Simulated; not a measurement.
**Supercells of (5,5) carbon nanotube bundle (80 atoms): plane waves and support functions**

Wanted: cost and convergence against size for (5,5) carbon nanotube bundle (80 atoms).

Calculated with an electronic-structure code; Kohn-Sham DFT, PBE+D4, PAW (set soft_2), plane waves.

## Step 1: Set-up

The cell holds 80 atoms: 80 C. Its edges and angles: a = 10.081 Å, b = 10.081 Å, c = 9.721 Å, α = 90.0°, β = 90.0°, γ = 120.0°. It derives from C (graphene). Graphene sheet (a = 2.46 Å) rolled into a (5,5) tube of diameter 6.78 Å, 4 periods, hexagonal bundle with 3.3 Å between walls; minimised with a classical potential (one cell length free).

## Step 2: Plane waves, typed cell on a dense mesh

The typed cell on a k-mesh is the yardstick: it samples like Γ on the cell repeated as often as the mesh has points along each axis. Its own convergence isn't tested.

input.yaml

```yaml
crystal:
  lattice:
    - [10.08135, 0.0, 0.0]
    - [-5.04067, 8.7307, 0.0]
    - [0.0, 0.0, 9.72051]
  atoms:
    - { symbol: C, position: [0.37024, 0.08051, 0.13115] }
    - { symbol: C, position: [0.38666, 0.15742, 0.00615] }
    - { symbol: C, position: [0.36773, 0.28642, 0.00615] }
    - { symbol: C, position: [0.33426, 0.33344, 0.13115] }
    - { symbol: C, position: [0.22693, 0.3837, 0.13115] }
    - { symbol: C, position: [0.15677, 0.3837, 0.25615] }
    - { symbol: C, position: [0.99918, 0.33344, 0.00615] }
    - { symbol: C, position: [0.91869, 0.28642, 0.13115] }
    - { symbol: C, position: [0.77076, 0.15742, 0.13115] }
    - { symbol: C, position: [0.71027, 0.08051, 0.25615] }
    - { symbol: C, position: [0.62976, 0.91949, 0.00615] }
    - { symbol: C, position: [0.61334, 0.84258, 0.13115] }
    - { symbol: C, position: [0.63227, 0.71358, 0.13115] }
    - { symbol: C, position: [0.66574, 0.66656, 0.25615] }
    - { symbol: C, position: [0.77307, 0.6163, 0.25615] }
    - { symbol: C, position: [0.84323, 0.6163, 0.13115] }
    - { symbol: C, position: [0.00082, 0.66656, 0.13115] }
    - { symbol: C, position: [0.08131, 0.71358, 0.25615] }
    - { symbol: C, position: [0.22924, 0.84258, 0.25615] }
    - { symbol: C, position: [0.28973, 0.91949, 0.13115] }
    - { symbol: C, position: [0.37024, 0.08051, 0.38115] }
    - { symbol: C, position: [0.38666, 0.15742, 0.25615] }
    - { symbol: C, position: [0.36773, 0.28642, 0.25615] }
    - { symbol: C, position: [0.33426, 0.33344, 0.38115] }
    - { symbol: C, position: [0.22693, 0.3837, 0.38115] }
    - { symbol: C, position: [0.15677, 0.3837, 0.50615] }
    - { symbol: C, position: [0.99918, 0.33344, 0.25615] }
    - { symbol: C, position: [0.91869, 0.28642, 0.38115] }
    - { symbol: C, position: [0.77076, 0.15742, 0.38115] }
    - { symbol: C, position: [0.71027, 0.08051, 0.50615] }
    - { symbol: C, position: [0.62976, 0.91949, 0.25615] }
    - { symbol: C, position: [0.61334, 0.84258, 0.38115] }
    - { symbol: C, position: [0.63227, 0.71358, 0.38115] }
    - { symbol: C, position: [0.66574, 0.66656, 0.50615] }
    - { symbol: C, position: [0.77307, 0.6163, 0.50615] }
    - { symbol: C, position: [0.84323, 0.6163, 0.38115] }
    - { symbol: C, position: [0.00082, 0.66656, 0.38115] }
    - { symbol: C, position: [0.08131, 0.71358, 0.50615] }
    - { symbol: C, position: [0.22924, 0.84258, 0.50615] }
    - { symbol: C, position: [0.28973, 0.91949, 0.38115] }
    - { symbol: C, position: [0.37024, 0.08051, 0.63115] }
    - { symbol: C, position: [0.38666, 0.15742, 0.50615] }
    - { symbol: C, position: [0.36773, 0.28642, 0.50615] }
    - { symbol: C, position: [0.33426, 0.33344, 0.63115] }
    - { symbol: C, position: [0.22693, 0.3837, 0.63115] }
    - { symbol: C, position: [0.15677, 0.3837, 0.75615] }
    - { symbol: C, position: [0.99918, 0.33344, 0.50615] }
    - { symbol: C, position: [0.91869, 0.28642, 0.63115] }
    - { symbol: C, position: [0.77076, 0.15742, 0.63115] }
    - { symbol: C, position: [0.71027, 0.08051, 0.75615] }
    - { symbol: C, position: [0.62976, 0.91949, 0.50615] }
    - { symbol: C, position: [0.61334, 0.84258, 0.63115] }
    - { symbol: C, position: [0.63227, 0.71358, 0.63115] }
    - { symbol: C, position: [0.66574, 0.66656, 0.75615] }
    - { symbol: C, position: [0.77307, 0.6163, 0.75615] }
    - { symbol: C, position: [0.84323, 0.6163, 0.63115] }
    - { symbol: C, position: [0.00082, 0.66656, 0.63115] }
    - { symbol: C, position: [0.08131, 0.71358, 0.75615] }
    - { symbol: C, position: [0.22924, 0.84258, 0.75615] }
    - { symbol: C, position: [0.28973, 0.91949, 0.63115] }
    - { symbol: C, position: [0.37024, 0.08051, 0.88115] }
    - { symbol: C, position: [0.38666, 0.15742, 0.75615] }
    - { symbol: C, position: [0.36773, 0.28642, 0.75615] }
    - { symbol: C, position: [0.33426, 0.33344, 0.88115] }
    - { symbol: C, position: [0.22693, 0.3837, 0.88115] }
    - { symbol: C, position: [0.15677, 0.3837, 0.00615] }
    - { symbol: C, position: [0.99918, 0.33344, 0.75615] }
    - { symbol: C, position: [0.91869, 0.28642, 0.88115] }
    - { symbol: C, position: [0.77076, 0.15742, 0.88115] }
    - { symbol: C, position: [0.71027, 0.08051, 0.00615] }
    - { symbol: C, position: [0.62976, 0.91949, 0.75615] }
    - { symbol: C, position: [0.61334, 0.84258, 0.88115] }
    - { symbol: C, position: [0.63227, 0.71358, 0.88115] }
    - { symbol: C, position: [0.66574, 0.66656, 0.00615] }
    - { symbol: C, position: [0.77307, 0.6163, 0.00615] }
    - { symbol: C, position: [0.84323, 0.6163, 0.88115] }
    - { symbol: C, position: [0.00082, 0.66656, 0.88115] }
    - { symbol: C, position: [0.08131, 0.71358, 0.00615] }
    - { symbol: C, position: [0.22924, 0.84258, 0.00615] }
    - { symbol: C, position: [0.28973, 0.91949, 0.88115] }
kpoints:
  mp_grid: { grid: [4, 4, 4] }
hamiltonian:
  xc: pbe
  dispersion: d4
scf:
  occupations: { method: fermi_dirac, width: 0.05 }
output:
  forces: true
  stress: true
  populations: true
  dos:
    method: { smearing: { sigma: 0.1 } }
    de: 0.1
    projected: { site_lists: { C: [C] } }
  eigenvalues: true
```

Started as:

```console
> dft run input.yaml --threads 5 --pin off --max-ram 76800MiB --backend cuda --events-out ev --progress --plain --runs-dir out
```

Numbers of over 12 decimals in the logs are rounded to 6 here.

Log:

```text
Engine: dft, x86_64-unknown-linux-gnu
Pseudopotentials: kind: paw
Pseudopotential: C, paw, valence charge 4, recommended cutoff 420 eV (normal), C.paw
[... 5 lines on functional and potentials left out ...]
device memory: the entry about to start is reckoned to put 16.6 GiB on a device that reports 70.0 GiB free
GPU FFT provider: cuFFT
GPU libraries: cuBLAS 13.8.2, cuFFT 12.4.0, cuSOLVER 12.3.4
Crystal: 80 atoms, lattice volume = 855.572 Å³
Basis set: ecut = 420 eV, 16749 PW (Γ), exchange–correlation on 144×144×144 points (8 copies of the dense FFT grid, shifted against one another)
Bands: 240, of which v1, the nominal top of the filled ones, is band 160 counted from 1 (159 counted from 0)
Symmetry: 32 space group operations
Space group: Cmcm (ITA 63), of the structure as read, at distance tolerance 9.5e-5 Å
k-points: 21 of 64
[... 3 lines on functional and potentials left out ...]
Initial density: superposition of atomic densities (neutral atoms: chi_scale 0, normalization atom), corrected by the library's trained network
Initial wavefunctions: pseudopotential atomic-orbital guess
GPU buffer pool allocated for 373248 grid points (all kernels)
GPU transforms: local potential and band sums: pruned to the plane-wave sphere, on 72×72×72
Functional: x = pbe(κ = 0.804, μ = 0.219515), c = pbe(β = 0.066725)
SCF iter   1: F=—  HF=-20071.682298 eV  |F-HF|=—  |Δ(HF+E_count)|=         —  Δρ=4.90e-3  dr2=1.63e-1  ethr=1.77e-3  ⟨swp⟩=8.9  Hψ=25493  notcnv=0  defer=971
preconditioner: auto → LDOS  [insulator: Δε(μ)=0.113 eV  Ē_g=15.250 eV  σ=0.050 eV  W_gap=0.51  n_scr=198 (ndim 8)  ℏωp=22.7 eV  f_vac=0.207  D(μ)=4.65/eV (n_scr^D=20)  ε∞_Penn≈3.2  β→1.0]
SCF iter   2: F=—  HF=-20071.784582 eV  |F-HF|=—  |Δ(HF+E_count)|=   1.02e-1  Δρ=2.27e-3  dr2=1.31e-1  ethr=5.09e-5  ⟨swp⟩=2.5  Hψ=10550  notcnv=0  defer=1421
SCF iter   3: F=—  HF=-20071.748424 eV  |F-HF|=—  |Δ(HF+E_count)|=   3.62e-2  Δρ=6.77e-4  dr2=1.06e-2  ethr=4.09e-5  ⟨swp⟩=2.0  Hψ=6401  notcnv=0  defer=1421
SCF iter   4: F=—  HF=-20071.745437 eV  |F-HF|=—  |Δ(HF+E_count)|=   2.99e-3  Δρ=1.71e-4  dr2=3.34e-4  ethr=3.32e-6  ⟨swp⟩=2.0  Hψ=6178  notcnv=0  defer=1421
SCF iter   5: F=—  HF=-20071.747209 eV  |F-HF|=—  |Δ(HF+E_count)|=   1.77e-3  Δρ=3.22e-5  dr2=7.53e-6  ethr=1.05e-7  ⟨swp⟩=2.0  Hψ=6648  notcnv=0  defer=1421
SCF iter   6: F=—  HF=-20071.747715 eV  |F-HF|=—  |Δ(HF+E_count)|=   5.06e-4  Δρ=6.28e-6  dr2=2.30e-7  ethr=2.35e-9  ⟨swp⟩=2.0  Hψ=6984  notcnv=0  defer=1421
SCF iter   7: F=-20071.747716 eV  HF=-20071.747716 eV  |F-HF|=1.48e-8  |Δ(HF+E_count)|=   4.03e-7  Δρ=1.37e-6  dr2=2.78e-8  ethr=3.13e-11  ⟨swp⟩=22.3  Hψ=38985  notcnv=0
SCF 1 converged in 7 iterations: F = -20071.747716 eV  dr2 = 2.78e-8
  greatest PAW one-centre occupation: 0.681 electrons in one spin orbital (limit 2), on the C atom at site 76 (counted from 0), in its partial waves of l = 0
SCF converged after 7 iterations
Free energy (F): -20071.747716 eV
Harris-Foulkes:  -20071.747716 eV  (|F-HF|=1.48e-8)
Internal energy: -20071.709613 eV  (E = F + TS)
E sigma→0 (E₀):  -20071.728664 eV
Entropy (-TS):   -0.038103 eV (-0.476 meV/atom)
Fermi energy:    5.250523 eV
--- Per-component energies (eV) ---
  E_band       = -1345.318205
  E_kinetic    = 7369.894229
  E_local      = -19205.950681  (includes V_loc(G=0)·N_el)
  E_nonlocal   = 2208.545028
  E_hartree    = 6810.471604
  E_xc         = -3862.738450
  E_vxc        = -4783.720021  (∫ρ·V_xc dr)
  E_paw        = -7956.364673  (= ΣΔE_a)
  E_vpaw       = -555.033464  (= ΣTr[D̂ρ^β])
  E_aug_tail   = 0.000696  (compensation charges beyond the density's cutoff)
  E_ewald      = -5423.920434
  E_disp       = -11.646932  (pairwise vdW)
  E_smearing   = -0.038103  (= −TS)
  E_closure    = 0.000000  (closes the sum)
  Σ components = -20071.747716   (vs F -20071.747716, Δ=0.00e0)
--- Forces (eV/Å), atoms counted from 1 ---
  atom   1  C      0.33336061     0.06020734     0.00000000
  atom   2  C      0.25378700     0.11452098    -0.00000000
  atom   3  C      0.25220270     0.21365062    -0.00000000
  atom   4  C      0.13998603     0.32667729     0.00000000
  atom   5  C      0.05189644     0.29614607    -0.00000000
  atom   6  C     -0.05189627     0.29614610     0.00000000
  atom   7  C     -0.13998584     0.32667737     0.00000000
  atom   8  C     -0.25220258     0.21365076    -0.00000000
  atom   9  C     -0.25378693     0.11452113     0.00000000
  atom  10  C     -0.33336058     0.06020753     0.00000000
  atom  11  C     -0.33336061    -0.06020734     0.00000000
  atom  12  C     -0.25378700    -0.11452098     0.00000000
  atom  13  C     -0.25220270    -0.21365062     0.00000000
  atom  14  C     -0.13998603    -0.32667729    -0.00000000
[...]
atom  79  C      0.25378693    -0.11452113    -0.00000000
  atom  80  C      0.33336058    -0.06020753     0.00000000
  max |Σ_I F_I| component: 1.50e-15 eV/Å
--- Stress (GPa, compression-positive) ---
        7.058862       0.000000      -0.000000
        0.000000       7.173894      -0.000000
       -0.000000      -0.000000      13.264253
  P = ⅓ Tr σ = 9.1657 GPa (91.657 kbar)
--- Band table (eV; the first three rows and the last of 21) ---
  k-point 0: bands = ["-14.9974", "-14.6671", "-14.6609", "-13.9148", [... 224 levels ...], "13.5237", "13.5483", "13.7493", "13.9658", "13.9658", "14.2346", "14.2346", "14.3412", "14.3412", "14.3506", "14.3506", "14.5100"]
[...]
--- Löwdin populations: 80 sites ---
  site symbol       q [e]
     0      C      3.9609
     1      C      3.9591
     2      C      3.9609
[...]
79      C      3.9609
  spilling = 0.009955 (of n_electrons = 320.000000)
```

Run time: 8.1 s. Hardware: 1 × NVIDIA H100 80GB HBM3 with 5 threads of AMD EPYC 7R13 (Zen 3), shared host; peak memory 1.5 GiB; 23 s of CPU time.

That memory is the host's; the program planned up to 16.6 GiB on the GPU.

Numbers from this run:

```
free energy                             : -20071.7477 eV
free energy per atom                    : -250.8968 eV/atom
SCF cycles                              : 7
pressure                                : 9.166 GPa
r.m.s. force component                  : 0.1859 eV/Å
longest force                           : 0.3554 eV/Å
Fermi energy                            : 5.251 eV
levels partly filled by over 2 per cent : 11
spilling of the projection              : 0.009955
```

The r.m.s. force component of 0.19 eV/Å sets the scale for the differences below.

## Step 3: Plane waves, 80 atoms

The typed cell is solved at Γ alone, the coarsest sampling of the series.

input.yaml, the sections that differ from step 2:

```yaml
kpoints:
  mp_grid: { grid: [1, 1, 1] }
output:
  forces: true
# crystal, hamiltonian, scf: as in step 2
```

Run time: 3.1 s. Hardware: 1 × NVIDIA H100 80GB HBM3 with 5 threads; peak memory 0.99 GiB.

That memory is the host's; the program planned up to 3 GiB on the GPU.

It converged in 8 SCF cycles; the log is left out.

The energy lies 6.32 meV/atom below the dense-mesh reference.

## Step 4: Support functions, 80 atoms

The typed cell is solved at Γ alone, now in support functions.

This step: Kohn-Sham DFT, PBE+D4, PAW (set soft_2), localised support functions (medium).

input.yaml, as its differences from that of step 3:

```diff
@@ -14,2 +14,4 @@
   occupations: { method: fermi_dirac, width: 0.05 }
+  eigensolver: { kind: { support_functions: { accuracy: medium } } }
+  max_iter: 150
 output:
```

Run time: 4 s. Hardware: 1 × NVIDIA H100 80GB HBM3 with 5 threads; peak memory 0.97 GiB.

That memory is the host's; the program planned up to 2.5 GiB on the GPU.

The program notes that the band table was not solved further than the SCF left it and it switched symmetry off.

It converged in 12 SCF cycles; the log is left out.

The energy lies 10.0 meV/atom below the dense-mesh reference, and 3.7 meV/atom below plane waves of the same size, an offset between the two bases that leaves the sampling error alike.

## Step 5: Plane waves, 640 atoms

The cell is repeated and solved at Γ in plane waves, whose cost grows towards the cube of the size.

This step: Kohn-Sham DFT, PBE+D4, PAW (set soft_2), plane waves.

input.yaml, the sections that differ from step 4:

```yaml
crystal:
  lattice:
    - [10.08135, 0.0, 0.0]
    - [-5.04067, 8.7307, 0.0]
    - [0.0, 0.0, 9.72051]
  atoms:
    [... the 80 atom lines of step 2 ...]
  supercell: [2, 2, 2]
scf:
  occupations: { method: fermi_dirac, width: 0.05 }
# kpoints, hamiltonian, output: as in step 4
```

The job ended after 18 s (1 × NVIDIA H100 80GB HBM3 with 5 threads; peak memory 2 GiB).

That memory is the host's; the program planned up to 31.1 GiB on the GPU.

The program repeats the typed cell 2×2×2 times, 640 atoms in all; totals in the log are those of the whole repeated cell, and force differences are taken after averaging over the copies of each atom.

It converged in 8 SCF cycles; the log is left out.

The energy lies 3.25 meV/atom below the dense-mesh reference.

## Step 6: Support functions, 640 atoms

The repeated cell is solved at Γ in support functions.

This step: Kohn-Sham DFT, PBE+D4, PAW (set soft_2), localised support functions (medium).

input.yaml, as its differences from that of step 5:

```diff
@@ -15,2 +15,5 @@
   occupations: { method: fermi_dirac, width: 0.05 }
+  eigensolver: { kind: { support_functions: { accuracy: medium } } }
+  mixing: { beta: 0.4 }
+  max_iter: 150
 output:
```

Log:

```text
Warning: scf.eigensolver.kind.support_functions: disabling space-group detection — the functions' gradient is summed over unrotated k-points, so no spatial operation reduces the k-mesh or symmetrises the density; time reversal is kept, so that k and −k are solved as one point where they differ and the mesh holds both, and exact exchange and, on two spinor components, a DFT+U term hold to it where the run has them: [...]
settings of this run that can trade accuracy for cost: scf.eigensolver.kind.support_functions [...]
[...]
GPU FFT provider: cuFFT
GPU libraries: cuBLAS 13.8.2, cuFFT 12.4.0, cuSOLVER 12.3.4
Crystal: 640 atoms, lattice volume = 6844.580 Å³
Basis set: ecut = 420 eV, 133835 PW (Γ), exchange–correlation on 270×270×270 points (8 copies of the dense FFT grid, shifted against one another)
Bands: 1536, of which v1, the nominal top of the filled ones, is band 1280 counted from 1 (1279 counted from 0)
Symmetry: 1 space group operations
k-points: 1
[...]
GPU buffer pool allocated for 2460375 grid points (all kernels)
Eigensolver: Support functions (medium, 90×90×90 points, laid for a spacing of at most 0.228497 Å, radius 3.443652 Å, 85 sites without an atom, 1 species' potentials softened for the grid, 1 wholly corrected for its errors in the mean over positions, 1 with the egg-box correction, energy correction by stochastic trace)
[...]
SCF iter   1: F=—  HF=-160724.026776 eV  |F-HF|=—  |Δ(HF+E_count)|=         —  Δρ=9.86e-2  dr2=6.58e2  ethr=1.00e-1
[...]
SCF iter  13: F=—  HF=-160578.411308 eV  |F-HF|=—  |Δ(HF+E_count)|=   5.20e-3  Δρ=7.24e-6  dr2=6.29e-6  ethr=8.39e-10  κ⁻¹=1.5e-6(r=7)
SCF iter  14: F=-160578.415537 eV  HF=-160578.415538 eV  |F-HF|=7.70e-7  |Δ(HF+E_count)|=   4.23e-3  Δρ=3.49e-6  dr2=1.11e-6  ethr=2.46e-10
SCF 1 converged in 14 iterations: F = -160578.473056 eV  dr2 = 1.11e-6
[...]
SCF converged after 14 iterations
Stability not checked: this state was not tested for a lower state beside it, because the mixer in use, unlike msr1, does not test its closes by its own steps (another_mixer; see scf.mixing.algorithm and scf.lower_state_search)
Free energy (F): -160578.473056 eV
[...]
Internal energy: -160578.473002 eV  (E = F + TS)
E sigma→0 (E₀):  -160578.473029 eV
Entropy (-TS):   -0.000055 eV (-0.000 meV/atom)
Fermi energy:    5.220523 eV
[...]
Σ components = -160578.473056   (vs F -160578.473056, Δ=0.00e0)
--- Forces (eV/Å), atoms counted from 1 ---
  atom   1  C      0.32769033     0.01419461    -0.00047606
  atom   2  C      0.22408264     0.14752622     0.00045636
  atom   3  C      0.27727370     0.17341412     0.00045793
  atom   4  C      0.09899800     0.33765204    -0.00021330
  atom   5  C      0.09481060     0.28098154    -0.00022681
  atom   6  C     -0.09480912     0.28061575    -0.00012696
  [... forces on the other 634 atoms ...]
  max |Σ_I F_I| component: 6.11e-3 eV/Å
--- Band table (eV) ---
[... left out ...]
  guard bands above this table: 222 of the run's 1536 bands (output.publish_guard_bands: true publishes all)
```

Run time: 21 s. Hardware: 1 × NVIDIA H100 80GB HBM3 with 5 threads; peak memory 2.1 GiB; 60 s of CPU time.

That memory is the host's; the program planned up to 11.6 GiB on the GPU.

The program repeats the typed cell 2×2×2 times, 640 atoms in all; totals in the log are those of the whole repeated cell, and force differences are taken after averaging over the copies of each atom.

Notices of the run: band edge not converged.

The energy lies 7.02 meV/atom below the dense-mesh reference, and 3.8 meV/atom below plane waves of the same size, an offset between the two bases that leaves the sampling error alike.

## Step 7: Support functions, 1440 atoms

The repeated cell is solved at Γ in support functions.

input.yaml, the sections that differ from step 6:

```yaml
crystal:
  lattice:
    - [10.08135, 0.0, 0.0]
    - [-5.04067, 8.7307, 0.0]
    - [0.0, 0.0, 9.72051]
  atoms:
    [... the 80 atom lines of step 2 ...]
  supercell: [3, 3, 2]
scf:
  occupations: { method: fermi_dirac, width: 0.05 }
  eigensolver: { kind: { support_functions: { accuracy: medium } } }
  mixing: { beta: 0.2 }
  max_iter: 150
# kpoints, hamiltonian, output: as in step 6
```

Wall time 58 s (1 × NVIDIA H100 80GB HBM3 with 5 threads); peak memory 4.2 GiB.

That memory is the host's; the program planned up to 25 GiB on the GPU.

The program repeats the typed cell 3×3×2 times, 1440 atoms in all; totals in the log are those of the whole repeated cell, and force differences are taken after averaging over the copies of each atom.

It converged in 19 SCF cycles; the log is left out.

The energy lies 6.95 meV/atom below the dense-mesh reference.

(Part 1 of 2 ends here.)

[Logs are printed without paths, hosts, clocks, repeated set-up lines and the standing remarks that a program may print on its own settings, such as how far it seeks lower states.]

[Hosts, paths, dates, database ids (printed as entryN), source tags and the programs' standing remarks are cut or masked in the printed files.]
